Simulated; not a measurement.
# Calculated records

## linear Y chain under tension and compression

The cell holds 1 atom: 1 Y. Its edges and angles: a = 12.000 Å, b = 12.000 Å, c = 3.013 Å, α = 90.0°, β = 90.0°, γ = 90.0°. Vacuum lies along a and b. The structure's axis is c.

```yaml
method: DFT PBE, plane waves, PAW; relaxation of a chain's period (and 1 further level or step)
program: unnamed code
settings_of_one_run: cutoff 420 eV, 1×1×23 k-mesh, smearing width 0.05 eV, collinear spin, starting moments 1 μB
cost: 11 runs, 11 min in all on 8 threads of Arm Neoverse V1, shared host (the runs of this entry)
notes: Values taken over the cell’s volume include its vacuum. The program’s warnings: magnetization residual over threshold and seeded moment not kept. No search over magnetic orders was made; another may lie lower. For the perfect chain only parallel moments were started; its antiparallel and spiral orders were not tested. The lead’s cell of one atom keeps the chain straight and evenly spaced; a zigzag or dimerised form may lie lower.
relaxed_cell_length: 3.013 Å
conductance_at_period_x_0p88: 4.00 G₀
conductance_at_period_x_1p0: 4.00 G₀
conductance_at_period_x_1p13: 2.50 G₀
conductance_at_period_x_1p3: 2.11 G₀
absolute_moment_at_period_x_0p88: 0 μB
absolute_moment_at_period_x_1p0: 0.0301 μB
absolute_moment_at_period_x_1p3: 1.39 μB
```

In these runs no moment survives at the shortest period, and one is present from a factor of 1.04 on: longer bonds narrow the bands, which favours exchange splitting. The conductance goes from 4.00 G₀ at the shortest period to 2.11 G₀ at the longest, while the magnetic state changes too.

[Logs are printed without paths, hosts, clocks, repeated set-up lines and the standing remarks that a program may print on its own settings, such as how far it seeks lower states.]

[Hosts, paths, dates, database ids (printed as entryN), source tags and the programs' standing remarks are cut or masked in the printed files.]
